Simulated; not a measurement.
## Pulling apart: C4, between Cu (111) faces with pyramids

When does the contact break, and what does it conduct before?

Calculated with an electronic-structure code; DFT PBE, plane waves, PAW; relaxation of a junction, electrodes held but for their tips, in the first sound run; inputs show where later runs differ.

## (1) Set-up

The cell holds 66 atoms: 62 Cu and 4 C. Its edges and angles: a = 7.700 Å, b = 7.700 Å, c = 26.351 Å, α = 90.0°, β = 90.0°, γ = 60.0°. Electrodes: Cu (111) 3x3 face with a four-atom pyramid; the apex atoms were set 7.782 Å apart. Regions: lower lead, 31 atoms (31 Cu); bridge, 4 atoms (4 C); upper lead, 31 atoms (31 Cu). The structure is stacked along c, and the current runs across the ab planes.

## (2) Relaxing the junction, displacement 0 Å

The bridge and the electrodes' tips relax, while 54 atoms stay at the lead's spacing, so that the ends still repeat as a lead.

input.yaml reads:

```yaml
crystal:
  lattice:
    - [7.7003928471, 0.0, 0.0]
    - [3.8501964236, 6.6687358247, 0.0]
    - [0.0, 0.0, 26.3506238876]
  atoms:
    - { symbol: Cu, position: [0.722222222, 0.722222222, 0.0] }
    - { symbol: Cu, position: [0.722222222, 0.055555556, 0.0] }
    - { symbol: Cu, position: [0.722222222, 0.388888889, 0.0] }
    - { symbol: Cu, position: [0.055555556, 0.722222222, 0.0] }
    - { symbol: Cu, position: [0.055555556, 0.055555556, 0.0] }
    - { symbol: Cu, position: [0.055555556, 0.388888889, 0.0] }
    - { symbol: Cu, position: [0.388888889, 0.722222222, 0.0] }
    - { symbol: Cu, position: [0.388888889, 0.055555556, 0.0] }
    - { symbol: Cu, position: [0.388888889, 0.388888889, 0.0] }
    - { symbol: Cu, position: [0.833333333, 0.833333333, 0.079534416] }
    - { symbol: Cu, position: [0.833333333, 0.166666667, 0.079534416] }
    - { symbol: Cu, position: [0.833333333, 0.5, 0.079534416] }
    - { symbol: Cu, position: [0.166666667, 0.833333333, 0.079534416] }
    - { symbol: Cu, position: [0.166666667, 0.166666667, 0.079534416] }
    - { symbol: Cu, position: [0.166666667, 0.5, 0.079534416] }
    - { symbol: Cu, position: [0.5, 0.833333333, 0.079534416] }
    - { symbol: Cu, position: [0.5, 0.166666667, 0.079534416] }
    - { symbol: Cu, position: [0.5, 0.5, 0.079534416] }
    - { symbol: Cu, position: [0.944444444, 0.944444444, 0.159068832] }
    - { symbol: Cu, position: [0.944444444, 0.277777778, 0.159068832] }
    - { symbol: Cu, position: [0.944444444, 0.611111111, 0.159068832] }
    - { symbol: Cu, position: [0.277777778, 0.944444444, 0.159068832] }
    - { symbol: Cu, position: [0.277777778, 0.277777778, 0.159068832] }
    - { symbol: Cu, position: [0.277777778, 0.611111111, 0.159068832] }
    - { symbol: Cu, position: [0.611111111, 0.944444444, 0.159068832] }
    - { symbol: Cu, position: [0.611111111, 0.277777778, 0.159068832] }
    - { symbol: Cu, position: [0.611111111, 0.611111111, 0.159068832] }
    - { symbol: Cu, position: [0.388888889, 0.388888889, 0.238603247] }
    - { symbol: Cu, position: [0.722222222, 0.388888889, 0.238603247] }
    - { symbol: Cu, position: [0.388888889, 0.722222222, 0.238603247] }
    - { symbol: Cu, position: [0.5, 0.5, 0.312570254] }
    - { symbol: C, position: [0.5, 0.5, 0.387558991] }
    - { symbol: C, position: [0.5, 0.5, 0.434996198] }
    - { symbol: C, position: [0.5, 0.5, 0.485469386] }
    - { symbol: C, position: [0.5, 0.5, 0.532906593] }
    - { symbol: Cu, position: [0.5, 0.5, 0.60789533] }
    - { symbol: Cu, position: [0.611111111, 0.611111111, 0.681862337] }
    - { symbol: Cu, position: [0.277777778, 0.611111111, 0.681862337] }
    - { symbol: Cu, position: [0.611111111, 0.277777778, 0.681862337] }
    - { symbol: Cu, position: [0.388888889, 0.388888889, 0.761396753] }
    - { symbol: Cu, position: [0.388888889, 0.722222222, 0.761396753] }
    - { symbol: Cu, position: [0.388888889, 0.055555556, 0.761396753] }
    - { symbol: Cu, position: [0.722222222, 0.388888889, 0.761396753] }
    - { symbol: Cu, position: [0.722222222, 0.722222222, 0.761396753] }
    - { symbol: Cu, position: [0.722222222, 0.055555556, 0.761396753] }
    - { symbol: Cu, position: [0.055555556, 0.388888889, 0.761396753] }
    - { symbol: Cu, position: [0.055555556, 0.722222222, 0.761396753] }
    - { symbol: Cu, position: [0.055555556, 0.055555556, 0.761396753] }
    - { symbol: Cu, position: [0.5, 0.5, 0.840931168] }
    - { symbol: Cu, position: [0.5, 0.833333333, 0.840931168] }
    - { symbol: Cu, position: [0.5, 0.166666667, 0.840931168] }
    - { symbol: Cu, position: [0.833333333, 0.5, 0.840931168] }
    - { symbol: Cu, position: [0.833333333, 0.833333333, 0.840931168] }
    - { symbol: Cu, position: [0.833333333, 0.166666667, 0.840931168] }
    - { symbol: Cu, position: [0.166666667, 0.5, 0.840931168] }
    - { symbol: Cu, position: [0.166666667, 0.833333333, 0.840931168] }
    - { symbol: Cu, position: [0.166666667, 0.166666667, 0.840931168] }
    - { symbol: Cu, position: [0.611111111, 0.611111111, 0.920465584] }
    - { symbol: Cu, position: [0.611111111, 0.944444444, 0.920465584] }
    - { symbol: Cu, position: [0.611111111, 0.277777778, 0.920465584] }
    - { symbol: Cu, position: [0.944444444, 0.611111111, 0.920465584] }
    - { symbol: Cu, position: [0.944444444, 0.944444444, 0.920465584] }
    - { symbol: Cu, position: [0.944444444, 0.277777778, 0.920465584] }
    - { symbol: Cu, position: [0.277777778, 0.611111111, 0.920465584] }
    - { symbol: Cu, position: [0.277777778, 0.944444444, 0.920465584] }
    - { symbol: Cu, position: [0.277777778, 0.277777778, 0.920465584] }
kpoints:
  mp_grid: { grid: [2, 2, 1] }
scf:
  occupations: { method: fermi_dirac, width: 0.1 }
hamiltonian:
  xc: pbe
relax:
  constraints:
    - { sites: [0, 1, 2, 3, 4, 5, 6, 7, 8, 9, 10, 11, 12, 13, 14, 15, 16, 17, 18, 19, 20, 21, 22, 23, 24, 25, 26, 39, 40, 41, 42, 43, 44, 45, 46, 47, 48, 49, 50, 51, 52, 53, 54, 55, 56, 57, 58, 59, 60, 61, 62, 63, 64, 65] }
  f_tol: 0.05
  max_steps: 45
```

Command:

```sh
$ dft run input.yaml --threads 16 --pin off --max-ram 61440MiB --backend cuda --events-out ev --progress --plain --runs-dir out --max-vram 78GiB
```

Numbers of over 12 decimals in the logs are rounded to 6 here.

The program printed:

```text
Engine: dft, aarch64-unknown-linux-gnu
Pseudopotentials: kind: paw
Pseudopotential: Cu, paw, valence charge 19, recommended cutoff 420 eV (normal), Cu.paw
Pseudopotential: C, paw, valence charge 4, recommended cutoff 420 eV (normal), C.paw
Functional definition: PBE
  parameter kappa = 0.804
  parameter beta = 0.066725
  exchange = pbe_x(kappa = kappa, mu = beta*pi^2/3)
  correlation = pbe_c(beta = beta)
[...]
Crystal: 66 atoms, lattice volume = 1353.154 Å³
Basis set: ecut = 420 eV, 26387 PW (Γ), exchange–correlation on 108×108×360 points (8 copies of the dense FFT grid, shifted against one another)
Bands: 717, of which v1, the nominal top of the filled ones, is band 597 counted from 1 (596 counted from 0)
Symmetry: 12 space group operations
Space group: P-3m1 (ITA 164), of the structure as read, at distance tolerance 1.1e-4 Å
k-points: 2 of 4
Non-local potential: Cu, projectors of the file, l = 0: 3, l = 1: 2, l = 2: 3, l = 3: 1
Non-local potential: C, projectors of the file, l = 0: 2, l = 1: 2, l = 2: 1
PAW form: soft (Blöchl's): semilocal exchange-correlation on the pseudo side does not see the compensation charge
PAW one-centre angular grid: Cu, 590 points (default); XC on 64 Gauss nodes
PAW one-centre angular grid: C, 110 points (default); XC on 64 Gauss nodes
Initial density: superposition of atomic densities (neutral atoms: chi_scale 0, normalization atom), corrected by the library's trained network
Initial wavefunctions: pseudopotential atomic-orbital guess
[...]
Functional: x = pbe(κ = 0.804, μ = 0.219515), c = pbe(β = 0.066725)
SCF iter   1: F=—  HF=-411745.226125 eV  |F-HF|=—  |Δ(HF+E_count)|=         —  Δρ=5.97e-3  dr2=2.46e0  ethr=1.77e-3  ⟨swp⟩=6.0  Hψ=5491  notcnv=0  defer=108
preconditioner: auto → LDOS  [metal: Δε(μ)=0.032 eV  Ē_g=8.646 eV  σ=0.100 eV  W_gap=0.08  n_scr=448 (ndim 8)  ℏωp=26.7 eV  f_vac=0.390  D(μ)=27.77/eV (n_scr^D=178)  β→1.0]
SCF iter   2: F=—  HF=-411748.836661 eV  |F-HF|=—  |Δ(HF+E_count)|=    3.61e0  Δρ=2.70e-2  dr2=1.11e2  ethr=2.06e-4  ⟨swp⟩=2.0  Hψ=2411  notcnv=0  defer=177  recentre
[...]
SCF iter  11: F=-411744.833825 eV  HF=-411744.833825 eV  |F-HF|=1.01e-7  |Δ(HF+E_count)|=   8.43e-7  Δρ=1.39e-5  dr2=1.81e-6  ethr=5.23e-9  ⟨swp⟩=3.0  Hψ=4907  notcnv=0
SCF 1 converged in 11 iterations: F = -411744.833825 eV  dr2 = 1.81e-6
  greatest PAW one-centre occupation: 1.000 electrons in one spin orbital (limit 2), on the Cu atom at site 38 (counted from 0), in its partial waves of l = 0
relax step   1: F+E_penalty+E_count = -411744.83382455 eV  Δ(F+E_penalty+E_count) = +0.000e0 eV  max|allowed force component| = 1.536e0 eV/Å  Δτ_max = 0.0000 Å  (11 SCF iters, dr2 threshold 6.25e-5 eV, accepted)
[...]
iter 1 solved again at ethr=1.32e-5 eV; its pass at ethr=3.10e-3 eV (dr2=1.58e-1 eV) is discarded
SCF iter   1: F=—  HF=-411745.108439 eV  |F-HF|=—  |Δ(HF+E_count)|=         —  Δρ=3.26e-3  dr2=1.47e-1  ethr=1.32e-5  ⟨swp⟩=2.0  Hψ=4424  notcnv=0  defer=181
preconditioner: auto → LDOS  [metal: Δε(μ)=0.048 eV  Ē_g=8.732 eV  σ=0.100 eV  W_gap=0.12  n_scr=448 (ndim 8)  ℏωp=26.7 eV  f_vac=0.390  D(μ)=31.01/eV (n_scr^D=214)  β→1.0]
SCF iter   2: F=—  HF=-411745.129946 eV  |F-HF|=—  |Δ(HF+E_count)|=   2.15e-2  Δρ=4.68e-3  dr2=1.71e-1  ethr=1.23e-5  ⟨swp⟩=3.0  Hψ=3070  notcnv=0  defer=181
[...]
SCF iter   6: F=-411745.097808 eV  HF=-411745.097819 eV  |F-HF|=1.13e-5  |Δ(HF+E_count)|=   9.94e-5  Δρ=5.62e-5  dr2=3.25e-5  ethr=8.38e-9  ⟨swp⟩=3.0  Hψ=5500  notcnv=0
SCF 2 converged in 6 iterations: F = -411745.097808 eV  dr2 = 3.25e-5
  greatest PAW one-centre occupation: 1.000 electrons in one spin orbital (limit 2), on the Cu atom at site 36 (counted from 0), in its partial waves of l = 0
relax step   2: F+E_penalty+E_count = -411745.09780805 eV  Δ(F+E_penalty+E_count) = -2.640e-1 eV  max|allowed force component| = 1.020e0 eV/Å  Δτ_max = 0.0478 Å  (6 SCF iters, dr2 threshold 1.00e-4 eV, accepted)
[...]
SCF iter   1: F=—  HF=-411745.255170 eV  |F-HF|=—  |Δ(HF+E_count)|=         —  Δρ=4.11e-3  dr2=1.74e-1  ethr=2.33e-4  ⟨swp⟩=5.5  Hψ=2955  notcnv=0  defer=177
[...]
SCF 3 converged in 8 iterations: F = -411745.228156 eV  dr2 = 2.01e-5
relax step   3: F+E_penalty+E_count = -411745.22815590 eV  Δ(F+E_penalty+E_count) = -1.303e-1 eV  max|allowed force component| = 1.912e-1 eV/Å  Δτ_max = 0.0707 Å  (8 SCF iters, dr2 threshold 6.51e-5 eV, accepted)
[...]
SCF 4 converged in 9 iterations: F = -411745.230786 eV  dr2 = 1.83e-8
relax step   4: F+E_penalty+E_count = -411745.23078634 eV  Δ(F+E_penalty+E_count) = -2.630e-3 eV  max|allowed force component| = 2.849e-2 eV/Å  Δτ_max = 0.0078 Å  (9 SCF iters, accepted)
SCF converged after 9 iterations
[...]
- { symbol: Cu, position: [0.055556, 0.388889, 1.3636363145566176e-10] }
    - { symbol: Cu, position: [0.388889, 0.722222, 1.3636363145566176e-10] }
    - { symbol: Cu, position: [0.388889, 0.055556, 1.3636363145566176e-10] }
    - { symbol: Cu, position: [0.388888889, 0.388889, 1.3636363145566176e-10] }
    - { symbol: Cu, position: [0.833333, 0.833333, 0.079534] }
    - { symbol: Cu, position: [0.833333333, 0.166666667, 0.079534] }
    - { symbol: Cu, position: [0.833333, 0.5, 0.079534] }
    - { symbol: Cu, position: [0.166667, 0.833333333, 0.079534] }
    - { symbol: Cu, position: [0.166667, 0.166667, 0.079534] }
    - { symbol: Cu, position: [0.166666667, 0.5, 0.079534] }
    - { symbol: Cu, position: [0.500000, 0.833333333, 0.079534] }
    - { symbol: Cu, position: [0.5, 0.166666667, 0.079534] }
    - { symbol: Cu, position: [0.500000, 0.5, 0.079534] }
    - { symbol: Cu, position: [0.944444, 0.944444, 0.159069] }
    - { symbol: Cu, position: [0.944444, 0.277778, 0.159069] }
    - { symbol: Cu, position: [0.944444, 0.611111, 0.159069] }
    - { symbol: Cu, position: [0.277778, 0.944444444, 0.159069] }
    - { symbol: Cu, position: [0.277778, 0.277777778, 0.159069] }
    - { symbol: Cu, position: [0.277778, 0.611111111, 0.159069] }
    - { symbol: Cu, position: [0.611111, 0.944444, 0.159069] }
    - { symbol: Cu, position: [0.611111111, 0.277777778, 0.159069] }
    - { symbol: Cu, position: [0.611111111, 0.611111111, 0.159069] }
    - { symbol: Cu, position: [0.393644, 0.393644, 0.235700] }
    - { symbol: Cu, position: [0.712712, 0.393644, 0.235700] }
    - { symbol: Cu, position: [0.393644, 0.712712, 0.235700] }
    - { symbol: Cu, position: [0.500000, 0.5, 0.315926] }
    - { symbol: C, position: [0.500000, 0.5, 0.386786] }
    - { symbol: C, position: [0.500000, 0.5, 0.434494] }
    - { symbol: C, position: [0.500000, 0.5, 0.485971] }
    - { symbol: C, position: [0.500000, 0.5, 0.533680] }
    - { symbol: Cu, position: [0.500000, 0.5, 0.604540] }
    - { symbol: Cu, position: [0.606356, 0.606356, 0.684765] }
    - { symbol: Cu, position: [0.287288, 0.606356, 0.684765] }
    - { symbol: Cu, position: [0.606356, 0.287288, 0.684765] }
    - { symbol: Cu, position: [0.388888889, 0.388889, 0.761397] }
    - { symbol: Cu, position: [0.388889, 0.722222, 0.761397] }
    - { symbol: Cu, position: [0.388889, 0.055556, 0.761397] }
    - { symbol: Cu, position: [0.722222, 0.388888889, 0.761397] }
    - { symbol: Cu, position: [0.722222, 0.722222222, 0.761397] }
    - { symbol: Cu, position: [0.722222, 0.055555556, 0.761397] }
    - { symbol: Cu, position: [0.055556, 0.388889, 0.761397] }
    - { symbol: Cu, position: [0.055556, 0.722222, 0.761397] }
    - { symbol: Cu, position: [0.055556, 0.055556, 0.761397] }
    - { symbol: Cu, position: [0.500000, 0.5, 0.840931] }
[...]
- { symbol: Cu, position: [0.166666667, 0.5, 0.840931] }
    - { symbol: Cu, position: [0.166667, 0.833333333, 0.840931] }
    - { symbol: Cu, position: [0.166667, 0.166667, 0.840931] }
    - { symbol: Cu, position: [0.611111111, 0.611111111, 0.920466] }
    - { symbol: Cu, position: [0.611111, 0.944444, 0.920466] }
    - { symbol: Cu, position: [0.611111111, 0.277777778, 0.920466] }
    - { symbol: Cu, position: [0.944444, 0.611111, 0.920466] }
    - { symbol: Cu, position: [0.944444, 0.944444, 0.920466] }
    - { symbol: Cu, position: [0.944444, 0.277778, 0.920466] }
    - { symbol: Cu, position: [0.277778, 0.611111111, 0.920466] }
    - { symbol: Cu, position: [0.277778, 0.944444444, 0.920466] }
    - { symbol: Cu, position: [0.277778, 0.277777778, 0.920466] }
```

The job ended after 4.2 s (1 × NVIDIA GB200 with 16 threads of Arm Neoverse V2, shared host; peak memory 1.6 GiB).

The steps of the relaxation:

```csv
step,energy less that of the first step (eV),largest force component (eV/Å)
1,0.0000,1.5356
2,-0.2640,1.0202
3,-0.3943,0.1912
4,-0.3970,0.0285
```

The run keeps the 12 symmetry operations that it works with, so distortions that break them were not tested.

The atoms that moved most (Å):

```csv
atom,dx,dy,dz,length
Cu38,0.055,-0.032,0.076,0.099
Cu39,0.000,0.063,0.076,0.099
Cu37,-0.055,-0.032,0.076,0.099
Cu28,0.055,0.032,-0.076,0.099
Cu29,-0.055,0.032,-0.076,0.099
Cu30,0.000,-0.063,-0.076,0.099
Cu31,0.000,0.000,0.088,0.088
Cu36,0.000,0.000,-0.088,0.088
```

This step gave:

| Quantity | Value |
| --- | --- |
| energy at zero smearing | -411744.7234 eV |

The largest force component on a free atom ends at 0.028 eV/Å, under the limit of 0.05. The apex atoms end 7.61 Å apart, and their nearest bridge atoms lie at 1.87 Å (Cu–C) and 1.87 Å (Cu–C).

[end of part 1 of 5]

[Logs are printed without paths, hosts, clocks, repeated set-up lines and the standing remarks that a program may print on its own settings, such as how far it seeks lower states.]

[Hosts, paths, dates, database ids (printed as entryN), source tags and the programs' standing remarks are cut or masked in the printed files.]
